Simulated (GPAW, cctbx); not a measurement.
## CdSbSe2F: deformation density and structure factors from DFT

Question: by how much does bonding change the X-ray structure factors of CdSbSe2F, how firmly does DFT give the change, and what does a routine refinement make of it?

The cell comes from substitution in a known structure type and wasn't matched to any measured phase. All numbers below are calculated.

## 1. Relax the structure

The density hangs on the geometry, so cell and atoms are relaxed first, with the symmetry held. The cutoff is set higher than for the density because stress converges slowly with plane waves.

Settings: GPAW 26.7.0, PBE, 900 eV, 4×4×1 k-points (along the axes of the calculation cell), Fermi–Dirac width 0.05 eV, BFGS to 0.03 eV/Å.

```text
cell
1.0
     4.073000000    0.000000000    0.000000000
     0.000000000    4.073000000    0.000000000
     0.000000000    0.000000000   14.367000000
Sb Cd Se F
2 2 4 2
Direct
0.000000000 0.500000000 0.863100000
0.500000000 0.000000000 0.136900000
0.000000000 0.500000000 0.404200000
0.500000000 0.000000000 0.595800000
0.500000000 0.000000000 0.309600000
0.500000000 0.000000000 0.885600000
0.000000000 0.500000000 0.114400000
0.000000000 0.500000000 0.690400000
0.500000000 0.500000000 0.500000000
0.000000000 0.000000000 0.500000000
```

```console
$ OMP_NUM_THREADS=1 mpirun -n 4 gpaw python run.py > gpaw.log
```

```text
BFGS:    0      -35.918349        1.365221
BFGS:    1      -35.988674        1.009675
BFGS:    2      -36.105419        0.551694
BFGS:    3      -36.131392        0.499696
...
BFGS:   14      -36.293298        0.037921
BFGS:   15      -36.293271        0.030740
BFGS:   16      -36.293291        0.025141
cell  3.9530 3.9530 14.2184  90.00 90.00 90.00
volume 222.180 A^3, largest force 0.012 eV/A, largest stress 0.18 GPa
```

After 16 steps the volume has changed by -6.8 % and the energy by -0.375 eV; the largest stress left is 0.18 GPa. It took 8.5 min on 4 cores of Arm Neoverse V1 (shared host), peak memory 1.7 GiB.

Relaxed structure: P4/nmm (no. 129, origin choice 1), a = 3.9530 Å, b = 3.9530 Å, c = 14.2184 Å, α = 90.00°, β = 90.00°, γ = 90.00°.

| atom | mult. | x | y | z |
| --- | --- | --- | --- | --- |
| Sb1 | 2 | 0 | 1/2 | 0.8602 |
| Cd1 | 2 | 0 | 1/2 | 0.4019 |
| Se1 | 2 | 1/2 | 0 | 0.3209 |
| Se2 | 2 | 1/2 | 0 | 0.8914 |
| F1 | 2 | 1/2 | 1/2 | 1/2 |

## 2. The all-electron density

X-rays see the whole electron density, so the PAW density is rebuilt with its core regions. Subtracting spherical free atoms from the same code cancels the cores and leaves the deformation density Δρ, the part due to bonding.

Settings: PBE, 550 eV, 5×5×2 k-points (along the axes of the calculation cell), Fermi–Dirac width 0.05 eV; primitive cell of 10 atoms.

```console
$ OMP_NUM_THREADS=1 mpirun -n 4 gpaw python run.py > gpaw.log
```

```text
|iter:   1|       0s |  -38.792524 | +0.48 |       |
|iter:   2|       2s |  -38.161052 | -1.20 | -1.17 |
|iter:   3|       5s |  -36.324679 | -0.72 | -1.21 |
...
|iter:  10|      23s |  -36.122312c| -6.44 | -3.96 |
|iter:  11|      25s |  -36.122312c| -7.30 | -4.50c|
|iter:  12|      27s |  -36.122312c| -7.93c| -5.00c|
```

```text
grid (48, 48, 160)  electrons 352.000  moved by bonding 2.124 e
deformation density beyond 0.5 A of the nuclei: max 0.163, min -0.094 e/A^3
atom        x       y       z   Voronoi charge  moment
Sb1    0.0000  0.5000  0.8602      0.268       0.00
Sb2    0.5000  0.0000  0.1398      0.268       0.00
Cd3    0.0000  0.5000  0.4019      0.449       0.00
Cd4    0.5000  0.0000  0.5981      0.449       0.00
Se5    0.5000  0.0000  0.3209     -0.263       0.00
Se6    0.5000  0.0000  0.8914     -0.198       0.00
Se7    0.0000  0.5000  0.1086     -0.198       0.00
Se8    0.0000  0.5000  0.6791     -0.263       0.00
F 9    0.5000  0.5000  0.5000     -0.257       0.00
F 10   0.0000  0.0000  0.5000     -0.257       0.00
mean inner potential of superposed free atoms 15.635 V
total magnetic moment 0.000 muB
```

Deformation density in a plane through the shortest contact of the Cd atom at the origin, in 0.01 e/Å³ (clipped at ±99); x from -1.6 to 4.0 Å, y from 2.4 down to -2.4 Å:

```text
  8   .   .   .   7   1  -1  -1  -3  -4  -1   3   4   2   1   0
  6  10   .   .   6   1  -1  -1  -2  -2  -1   1   2   1   1   0
  3   5  12   9   3  -1  -2  -2  -2  -1  -1   0   0   0   0   1
  1   0   1  -1  -4  -5  -5  -3  -2  -1   0   1   0  -1   0   1
  0  -2  -5  -9  -7  -8  -8  -5  -1   2   4   5   4   0   0   0
 -1  -3  -8   3   .   4  -5  -6   0   8   6   .  13   3   0  -1
 -1  -3  -6   9   .   .   2  -7   2  15   .   .   5   4   0  -1
 -1  -3  -6   3   .   9  -5  -6   1   8   8   .  13   4   0  -1
 -1  -2  -4  -7  -4  -6  -6  -4  -1   3   5   7   5  -1  -3  -3
 -1  -1  -3  -4  -4  -3  -2  -1  -1   0  -1  -2  -5  -7  -6  -5
  0  -1  -1  -1  -1  -1   0   0  -1  -1  -4  -8  -5   0  -7  -8
  1   0   0   0   0   0   0   1   0  -2  -5  -4   .   .   7  -8
  2   1   0   0   0   0   0   0   0  -1  -4   0   .   .   .  -7
```

Atoms in or within 0.15 Å of the plane: Cd (3.2, -2.3), Cd (0.0, 0.0), F (2.4, 0.0), F (-0.8, 2.3) Å. Dots mark points within about 0.45 Å of a nucleus; large values next to them are atomic features.

F gains most (-0.26 e) and Cd loses most (+0.45 e), in averages over each element's sites, as electronegativity suggests. Such charges fall far short of formal ones, since overlapping free atoms already put density on their neighbours. Along the shortest contact from the Cd atom at the map's origin, Cd–F at 2.42 Å, Δρ is -0.03 e/Å³ at the midpoint and highest, +0.16, 1.80 Å from Cd (points within 0.5 Å of a nucleus left out): little sits at the middle, as in a polar contact, whose build-up shifts to the more electronegative atom. At the midpoints of other shortest contacts it is +0.10 (Sb–Se, 2.58 Å), 0.00 (F–F, 2.79 Å), +0.02 (Cd–Se, 3.02 Å) and 0.00 (Se–F, 3.22 Å) e/Å³. Point values carry grid noise of about 0.01 e/Å³. The run needed 12 iterations, 40 s.

## 3. From the density to structure factors

The Fourier components of Δρ, added to those of the free atoms, give the static X-ray structure factors; the Mott–Bethe relation turns them into the Fourier components V of the potential that fast electrons feel.

```text
static structure factors of the conventional cell: F in electrons, V (Mott-Bethe) in volts
   h  k  l      d  |F| table  |F| free   |F| DFT   change   |V| free  |V| DFT  change %
   0  0  1 14.2184     7.795     7.808     7.829    0.021     0.113    0.201     78.3
   0  0  2  7.1092     2.142     2.140     2.186    0.046     0.047    0.095    101.7
   0  0  3  4.7395    42.021    41.966    41.996    0.030     1.841    1.827     -0.7
   1  0  1  3.8085    36.256    36.261    36.391    0.131     1.567    1.527     -2.5
   0  0  4  3.5546   200.726   200.885   200.380   -0.505     7.193    7.325      1.8
   1  0  2  3.4548    63.590    63.601    62.868   -0.733     1.905    2.085      9.5
   1  0  3  3.0357   100.988   100.989   101.030    0.042     3.436    3.428     -0.2
   0  0  5  2.8437    58.569    58.610    59.565    0.955     2.493    2.334     -6.4
   1  1  0  2.7952   262.165   262.318   261.934   -0.384     8.653    8.715      0.7
   1  1  1  2.7427    21.532    21.523    22.279    0.756     1.039    0.922    -11.3
   1  0  4  2.6431    50.933    50.902    51.053    0.151     1.636    1.614     -1.3
   1  1  2  2.6013    26.053    26.009    26.515    0.507     1.102    1.032     -6.4
   1  1  3  2.4077     9.217     9.333     8.948   -0.385     0.073    0.119     63.5
   0  0  6  2.3697     7.429     7.445     7.970    0.525     0.520    0.459    -11.7
```

The largest X-ray change is +0.95 e on 005, 1.6 % of |F|. For electrons V goes as (Z − F)/g², so a change of F counts against Z − F, which is small at low angle and wherever the atoms' terms cancel: |V| of 001 moves by +78.3 % (0.11 to 0.20 V) against +0.3 % in |F|. The last three rows still change by up to 0.53 e; the table stops while the angles are still low. The tabulated Hartree–Fock atoms differ from the free DFT atoms by up to 0.16 e, so the choice of reference atom matters too.

## 4. Which functional?

The same geometry is run with other functionals, to see whether the bonding signal is larger than the spread between approximations. Free atoms are LDA for LDA and PBE otherwise. Any other changed setting is in the row's label.

```
                 run  ΔF 005 (e)  ΔF 111 (e)  ΔF 102 (e)  q(F) (e)  moved (e)  time
                 PBE      +0.955      +0.756      -0.733    -0.257      2.124  40 s
                 LDA      +0.879      +0.715      -0.694    -0.257      1.970  40 s
              revPBE      +0.974      +0.768      -0.748    -0.257      2.235  40 s
PBE 150 eV (unsound)      -0.049      -0.312      -0.849    -0.112      4.613  11 s
```

At the base's settings ΔF(005) spans +0.879 to +0.974 e, a spread of 10 % of the PBE value; over the three listed reflections the spread is at most 10 %, so sign and size hold across the functionals. The run marked unsound (cutoff far too low) misses ΔF(005) by 1.004 e. Times are from shared hosts.

## 5. Refining ordinary atoms against data with bonding

Routine crystallography fits spherical atoms. To see the bias, intensities are simulated from tabulated atoms plus the DFT change ΔF, so that bonding alone can misfit (14318 reflections of the full sphere, merged to the counts below, to 0.4 Å, 0.5 % proportional noise plus counting noise, assumed isotropic U as listed, Δρ smeared by the mean U) and refined with cctbx over different ranges.

| range | data | R1 | GooF | U Sb1 (true 0.0082) | U Cd1 (true 0.0084) | U Se1 (true 0.0096) | U Se2 (true 0.0096) | largest shift (Å) | Δρ max, min (e/Å³) |
| --- | --- | --- | --- | --- | --- | --- | --- | --- | --- |
| all data | 1151 | 0.0061 | 1.00 | 0.0082 | 0.0084 | 0.0096 | 0.0096 | 0.0001 | 0.71, -0.58 |
| low resolution, d > 0.84 | 160 | 0.0039 | 1.24 | 0.0082 | 0.0084 | 0.0096 | 0.0096 | 0.0003 | 0.18, -0.15 |
| high order, d < 0.75 | 939 | 0.0075 | 0.96 | 0.0082 | 0.0084 | 0.0096 | 0.0096 | 0.0003 | 0.55, -0.54 |
| occupancies free, d > 0.7 | 251 | 0.0039 | 1.11 | 0.0082 | 0.0085 | 0.0096 | 0.0096 | 0.0001 | 0.26, -0.21 |

With all data GooF is 1.00, so at this noise the bonding hardly shows; the top residual peak lies 1.73 Å from Sb and 1.80 Å from Se. No U is off by more than 3 s.u. at low resolution. With Sb1 held at 1 and the scale free, the other occupancies refine to Cd1 1.002(0.001), Se1 1.000(0.001), Se2 1.001(0.001) and F1 1.021(0.006), on sites that are all full: they absorb part of the misfit, and only ratios to the fixed site mean anything.

## 6. Answer

Bonding moves 2.12 e in the primitive cell of CdSbSe2F and changes the structure factors of the conventional cell in the table above by at most 0.95 e (005, 1.6 %), and among reflections above 2 % of the strongest by up to 7.1 % (006). The shortest bond, Cd–F, has Δρ = -0.03 e/Å³ at its midpoint, low for a shared bond; with the charge transfer this is a polar contact. At the base's settings ΔF(005) spans +0.879 to +0.974 e, a spread of 10 % of the PBE value; over the three listed reflections the spread is at most 10 %, so sign and size hold across the functionals. With all data GooF is 1.00, so at this noise the bonding hardly shows. Limits: static density, frozen cores, no spin–orbit coupling.

[Outputs are excerpts: Python notices, other lines and further rows are left out; steps that failed or that the build refused (PBEsol, TPSS) are not shown.]

[Logs are printed without paths, hosts, clocks, repeated set-up lines and the standing remarks that a program may print on its own settings, such as how far it seeks lower states.]
